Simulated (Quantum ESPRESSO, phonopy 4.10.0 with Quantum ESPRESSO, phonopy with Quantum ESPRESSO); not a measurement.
# C, 2 layers: phonons by finite displacements

How does C, 2 layers vibrate?

Method: DFT LDA, plane waves, GBRV ultrasoft pseudopotentials (first level), in Quantum ESPRESSO 7.5.

Report form: the programs' logs are mostly left out.

## 1. The structure

The cell holds 4 atoms: 4 C. Its edges and angles: a = 2.460 Å, b = 2.460 Å, c = 18.350 Å, α = 90.0°, β = 90.0°, γ = 120.0°. Vacuum lies along c.

Coordinates:

```cif
data_structure
_symmetry_space_group_name_H-M 'P 1'
_symmetry_Int_Tables_number 1
_cell_length_a 2.4600
_cell_length_b 2.4600
_cell_length_c 18.3500
_cell_angle_alpha 90.000
_cell_angle_beta 90.000
_cell_angle_gamma 120.000
_cell_volume 96.17
loop_
_atom_site_label
_atom_site_type_symbol
_atom_site_fract_x
_atom_site_fract_y
_atom_site_fract_z
_atom_site_occupancy
C1 C 0.00000 0.00000 0.40872 1
C2 C 0.33333 0.66667 0.40872 1
C3 C 0.00000 0.00000 0.59128 1
C4 C 0.66667 0.33333 0.59128 1
```

## 2. Relaxing the cell, Quantum ESPRESSO LDA

A level has its own equilibrium cell, which is sought here; levels that aren't relaxed below take the first one's cell. Plane waves with GBRV ultrasoft potentials: the basis doesn't move with the atoms and converges with the cutoff.

Contents of relax.py:

```python
import os
import numpy as np
from ase.io import read, write
from ase.calculators.espresso import Espresso, EspressoProfile
from ase.constraints import FixSymmetry
from ase.optimize import BFGS
from ase.filters import FrechetCellFilter

def calculator(label):
    return Espresso(profile=EspressoProfile(command='mpirun -n 8 pw.x -nk 8', pseudo_dir=os.path.abspath('pseudo')), directory=label,
                    pseudopotentials={'C': 'C.upf'}, kpts=(15, 15, 1),
                    input_data=dict(ecutwfc=61.0, ecutrho=366.0, occupations='smearing', smearing='fd', degauss=0.00735, conv_thr=1e-10,
                                    mixing_beta=0.7, electron_maxstep=200, tprnfor=True, tstress=True))

atoms = read('POSCAR')
atoms.set_constraint(FixSymmetry(atoms, symprec=1e-3))
atoms.calc = calculator('relax')
opt = BFGS(FrechetCellFilter(atoms, mask=[1, 1, 0, 0, 0, 1]), trajectory='relax.traj')
if not opt.run(fmax=0.002, steps=80):
    raise RuntimeError('relaxation not converged')
print('cell', atoms.cell.cellpar().round(4), 'volume per atom', round(atoms.get_volume() / len(atoms), 4))
```

Contents of POSCAR:

```
C 
 1.0000000000000000
     1.2300000000000000   -2.1304224933097191    0.0000000000000000
     1.2300000000000000    2.1304224933097191    0.0000000000000000
     0.0000000000000000    0.0000000000000000   18.3500000000000014
 C  
   4
Direct
 -0.0000000000000000  0.0000000000000000  0.4087193460490463
  0.3333333333333333  0.6666666666666666  0.4087193460490463
 -0.0000000000000000  0.0000000000000000  0.5912806539509536
  0.6666666666666667  0.3333333333333334  0.5912806539509536
```

Launch:

```console
$ python relax.py
```

The job ended after 82 s (8 MPI ranks of Intel Xeon at 2.60GHz (Ice Lake), shared host).

The steps of the relaxation:

```
step  energy less that of the first step (eV)  largest force (eV/Å)  volume (Å³)
   1                                   0.0000                0.0158        96.17
   2                                  -0.0048                0.0100        95.87
   3                                  -0.0110                0.0111        94.93
   4                                  -0.0110                0.0078        94.94
   5                                  -0.0110                0.0055        94.94
   6                                  -0.0111                0.0095        94.95
   7                                  -0.0111                0.0150        94.95
   8                                  -0.0111                0.0221        94.94
   9                                  -0.0112                0.0283        94.94
  10                                  -0.0112                0.0269        94.94
  11                                  -0.0113                0.0147        94.93
  12                                  -0.0113                0.0032        94.94
  13                                  -0.0113                0.0001        94.94
```

```
cell as run  before  after  change
      a (Å)   2.460  2.444  -0.6 %
      b (Å)   2.460  2.444  -0.6 %
```

The atoms that moved most (Å, along periodic axes as changes of fractional coordinates times the final cell, across vacuum about the mean position):

```
atom     dx     dy      dz  length
  C1  0.000  0.000   0.018   0.018
  C3  0.000  0.000  -0.018   0.018
  C4  0.000  0.000  -0.018   0.018
  C2  0.000  0.000   0.018   0.018
```

The relaxed structure:

```
CELL_PARAMETERS angstrom
1.22209 -2.11673 0.00000
1.22209 2.11673 0.00000
0.00000 0.00000 18.35000
ATOMIC_POSITIONS crystal
C 0.00000 0.00000 0.40972
C 0.33333 0.66667 0.40968
C 0.00000 0.00000 0.59028
C 0.66667 0.33333 0.59032
```

Numbers from this step:

| Property | Result |
| --- | --- |
| area per atom | 1.293 Å² |

The cutoff is raised for this step, since the stress converges more slowly than the forces and a low one would shrink the cell.

## 3. Forces on displaced supercells, Quantum ESPRESSO LDA (own cell)

Moving one atom of a 3×3×1 supercell by 0.02 Å and reading all forces gives a row of force constants; symmetry keeps the number of cells small. In this tall cell the chosen directions point almost along c, so the in-plane shifts are only some thousandths of an Å and the in-plane and shear modes carry more noise.

Contents of forces.py:

```python
import os
import numpy as np
from ase.io import read, write
from ase.calculators.espresso import Espresso, EspressoProfile
from glob import glob

def calculator(label):
    return Espresso(profile=EspressoProfile(command='mpirun -n 8 pw.x', pseudo_dir=os.path.abspath('pseudo')), directory=label,
                    pseudopotentials={'C': 'C.upf'}, kpts=(4, 4, 1),
                    input_data=dict(ecutwfc=45.0, ecutrho=270.0, occupations='smearing', smearing='fd', degauss=0.00735, conv_thr=1e-10,
                                    mixing_beta=0.7, electron_maxstep=200, tprnfor=True, tstress=False))

forces = []
for name in sorted(glob('POSCAR-*')):
    atoms = read(name, format='vasp')
    atoms.calc = calculator(name.replace('POSCAR', 'disp'))
    forces.append(atoms.get_forces())
    print(name, 'energy', round(atoms.get_potential_energy(), 6), 'eV  largest force', round(float(abs(forces[-1]).max()), 5), 'eV/A', flush=True)
np.save('forces.npy', np.array(forces))
```

Contents of POSCAR:

```
C 
 1.0000000000000000
     1.2220937846381761   -2.1167285266074587    0.0000000000000000
     1.2220937846381761    2.1167285266074587    0.0000000000000000
     0.0000000000000000    0.0000000000000000   18.3499999999999979
 C  
   4
Direct
 -0.0000000000000000  0.0000000000000000  0.4097194000000000
  0.3333333333333333  0.6666666666666666  0.4096822000000000
 -0.0000000000000000  0.0000000000000000  0.5902806000000000
  0.6666666666666666  0.3333333333333333  0.5903178000000000
```

Contents of displace.py:

```python
import phonopy
from phonopy.interface.calculator import read_crystal_structure, write_supercells_with_displacements

cell, info = read_crystal_structure('POSCAR', interface_mode='vasp')
ph = phonopy.Phonopy(cell, supercell_matrix=[3, 3, 1], primitive_matrix='P')
ph.generate_displacements(distance=0.02)
write_supercells_with_displacements('vasp', ph.supercell, ph.supercells_with_displacements)
ph.save('phonopy_disp.yaml')
print(len(ph.supercells_with_displacements), 'displaced supercells of', len(ph.supercell), 'atoms')
```

Launch:

```console
$ python displace.py
$ python forces.py
```

Run time: 6.5 min. Hardware: 8 MPI ranks.

The largest force component is 0.42 eV/Å. The forces are taken at 45 Ry, well under the cutoff of the relaxation, so they carry a larger basis error.

## 4. From forces to phonons, Quantum ESPRESSO LDA (own cell)

Forces over shifts give the constants, symmetry fills in the rest, and the drift of the forces is removed so that the acoustic modes vanish at Γ. Only wavevectors that fit the supercell are exact.

Contents of phonons.py:

```python
import numpy as np
import phonopy

ph = phonopy.load('phonopy_disp.yaml', produce_fc=False, is_nac=False)
f = np.load('forces.npy')
ph.forces = f - f.mean(axis=1, keepdims=True)
ph.produce_force_constants()
ph.symmetrize_force_constants()
ph.run_mesh([3, 3, 1], is_gamma_center=True)
for q, w, x in zip(ph.mesh.qpoints, ph.mesh.weights, ph.mesh.frequencies):
    print('q', np.round(q, 4), 'weight', w, 'THz', np.round(x, 3))
ph.run_mesh([15, 15, 1], is_gamma_center=True)
ph.run_thermal_properties(temperatures=[100, 300], cutoff_frequency=0.05)
for t, F, S, C in zip(*ph.thermal_properties.thermal_properties):
    print(f'T {t:.0f} K  F {F:.3f} kJ/mol  S {S:.3f} J/K/mol  Cv {C:.3f} J/K/mol')
```

Launch:

```console
$ python phonons.py
```

Worked out from the results:

```
share of modes beyond 3i cm⁻¹ on the dense interpolated mesh       : 0.0034
lowest frequency on the path                                       : -23.15 cm⁻¹
highest optical zone-centre mode (no LO-TO term)                   : 1580 cm⁻¹
lowest optical zone-centre mode                                    : 26.41 cm⁻¹
lowest mode on the q mesh (acoustic ones at the zone centre apart) : 26.41 cm⁻¹
```

No LO-TO term; unit eigenvectors of the mass-weighted matrix. Modes at Γ:

```
mode  frequency (cm⁻¹)
   1               0.0
   2               0.0
   3               0.0
   4              26.4
   5              26.4
   6              81.2
   7             893.0
   8             895.7
   9            1579.1
  10            1579.1
  11            1580.5
  12            1580.5
```

Displacements in mode 4 (26.4 cm⁻¹), the largest set to 1:
```
C1   1.00  0.06  0.00
C2   1.00  0.06  0.00
C3  -1.00 -0.06  0.00
C4  -1.00 -0.06  0.00
```

Displacements in mode 11 (1580.5 cm⁻¹), the largest set to 1:
```
C1   1.00  0.00  0.00
C2  -1.00  0.00  0.00
C3   1.00  0.00  0.00
C4  -1.00  0.00  0.00
```

Frequencies (cm⁻¹) at each irreducible wavevector; negative means imaginary. Frequencies by wavevector:

```
  q (fractions)  star  mode 1  mode 2  mode 3  mode 4  mode 10  mode 11  mode 12
          0 0 0     1       0       0       0   26.41     1579     1580     1580
     0.3333 0 0     6   271.9   281.1   556.5   556.7     1470     1566     1567
0.3333 0.3333 0     2   537.4   537.7   537.7   537.8     1241     1329     1329
```

Phonopy, no LO-TO term. The phonon branches at the labelled points (cm⁻¹):

```
  point  branch 1  branch 2  branch 3  branch 4  branch 9  branch 10  branch 11  branch 12
      Γ         0         0         0        26      1579       1579       1580       1580
halfway       154       172       454       454      1522       1522       1601       1602
      M       465       469       640       643      1377       1378       1395       1395
halfway       470       472       618       620      1317       1318       1368       1368
      K       537       538       538       538      1240       1241       1329       1329
halfway       198       211       574       575      1498       1499       1585       1586
      Γ         0         0         0        26      1579       1579       1580       1580
```

The thermal lines of the log leave the imaginary modes out and are not taken as results.

The lowest mode on the 3×3×1 mesh, acoustic ones at Γ apart, lies at 26 cm⁻¹. The 3 lowest optical modes, in which whole layers slide or breathe, lie at 26 and 81 cm⁻¹. Between the solved points the interpolation dips to 23i cm⁻¹, which a larger supercell would have to confirm.

## 5. Relaxing the cell, Quantum ESPRESSO PBEsol

The potential files change with the level, under the same file names as before.

This step: DFT PBEsol, plane waves, GBRV ultrasoft pseudopotentials (Quantum ESPRESSO 7.5).

relax.py is that of step 2.

POSCAR is that of step 3.

Launch:

```console
$ python relax.py
```

Wall time 75 s (8 MPI ranks); 9.6 min of CPU time.

Step by step:

```
step  energy less that of the first step (eV)  largest force (eV/Å)  volume (Å³)
   1                                   0.0000                0.0279        94.94
   2                                  -0.0046                0.0276        95.23
   3                                  -0.0107                0.0276        96.10
   4                                  -0.0108                0.0273        96.11
   5                                  -0.0115                0.0274        96.28
   6                                  -0.0125                0.0266        96.40
   7                                  -0.0144                0.0226        96.46
   8                                  -0.0163                0.0148        96.37
   9                                  -0.0171                0.0062        96.19
  10                                  -0.0172                0.0016        96.12
```

```
cell as run  before  after  change
      a (Å)   2.444  2.459  +0.6 %
      b (Å)   2.444  2.459  +0.6 %
```

The atoms that moved most (Å, along periodic axes as changes of fractional coordinates times the final cell, across vacuum about the mean position):

```
atom     dx     dy      dz  length
  C1  0.000  0.000  -0.155   0.155
  C3  0.000  0.000   0.155   0.155
  C4  0.000  0.000   0.155   0.155
  C2  0.000  0.000  -0.155   0.155
```

Final coordinates:

```
C
1.0
     1.22966   -2.12983    0.00000
     1.22966    2.12983    0.00000
     0.00000    0.00000   18.35000
C
4
Direct
  0.00000 0.00000 0.40125
  0.33333 0.66667 0.40123
  0.00000 0.00000 0.59875
  0.66667 0.33333 0.59877
```

Worked out from the results:

```yaml
area_per_atom: 1.309 Å²
```

The cutoff is raised for this step, since the stress converges more slowly than the forces and a low one would shrink the cell.

## 6. Forces on displaced supercells, Quantum ESPRESSO PBEsol (own cell)

In this tall cell the chosen directions point almost along c, so the in-plane shifts are only some thousandths of an Å and the in-plane and shear modes carry more noise.

forces.py is that of step 3.

Contents of POSCAR:

```
C 
 1.0000000000000000
     1.2296608052897431   -2.1298349908378960    0.0000000000000000
     1.2296608052897431    2.1298349908378960    0.0000000000000000
     0.0000000000000000    0.0000000000000000   18.3499999999999979
 C  
   4
Direct
 -0.0000000000000000  0.0000000000000000  0.4012499000000000
  0.3333333333333334  0.6666666666666667  0.4012315000000000
 -0.0000000000000000  0.0000000000000000  0.5987501000000000
  0.6666666666666666  0.3333333333333334  0.5987685000000000
```

displace.py is that of step 3.

Launch:

```console
$ python displace.py
$ python forces.py
```

The job ended after 6.1 min (8 MPI ranks; 48 min of CPU time).

The largest force component is 0.41 eV/Å. The forces are taken at 45 Ry, well under the cutoff of the relaxation, so they carry a larger basis error.

## 7. From forces to phonons, Quantum ESPRESSO PBEsol (own cell)

phonons.py is that of step 4.

Launch:

```console
$ python phonons.py
```

Numbers from this step:

- lowest frequency on the path: -22.73 cm⁻¹
- highest optical zone-centre mode (no LO-TO term): 1541 cm⁻¹
- lowest optical zone-centre mode: 16.82 cm⁻¹
- lowest mode on the q mesh (acoustic ones at the zone centre apart): 16.82 cm⁻¹

No LO-TO term; unit eigenvectors of the mass-weighted matrix. Modes at Γ:

```
mode  frequency (cm⁻¹)
   1               0.0
   2               0.0
   3               0.0
   4              16.8
   5              16.8
   6              38.3
   7             875.9
   8             877.0
   9            1540.6
  10            1540.6
  11            1541.1
  12            1541.1
```

Frequencies (cm⁻¹) at each irreducible wavevector; negative means imaginary. Frequencies by wavevector:

```
  q (fractions)  star  mode 1  mode 2  mode 3  mode 4  mode 10  mode 11  mode 12
          0 0 0     1       0       0       0   16.82     1541     1541     1541
     0.3333 0 0     6   268.9   271.3   549.8   549.9     1453     1548     1549
0.3333 0.3333 0     2   529.9   530.5   530.5     531     1226     1288     1288
```

(Part 1 of 2 ends here.)

[Host names and launcher messages were left out of these logs when they were recorded.]

[Logs are printed without paths, hosts, clocks, repeated set-up lines and the standing remarks that a program may print on its own settings, such as how far it seeks lower states.]

[Hosts, paths, dates, database ids (printed as entryN), source tags and the programs' standing remarks are cut or masked in the printed files.]
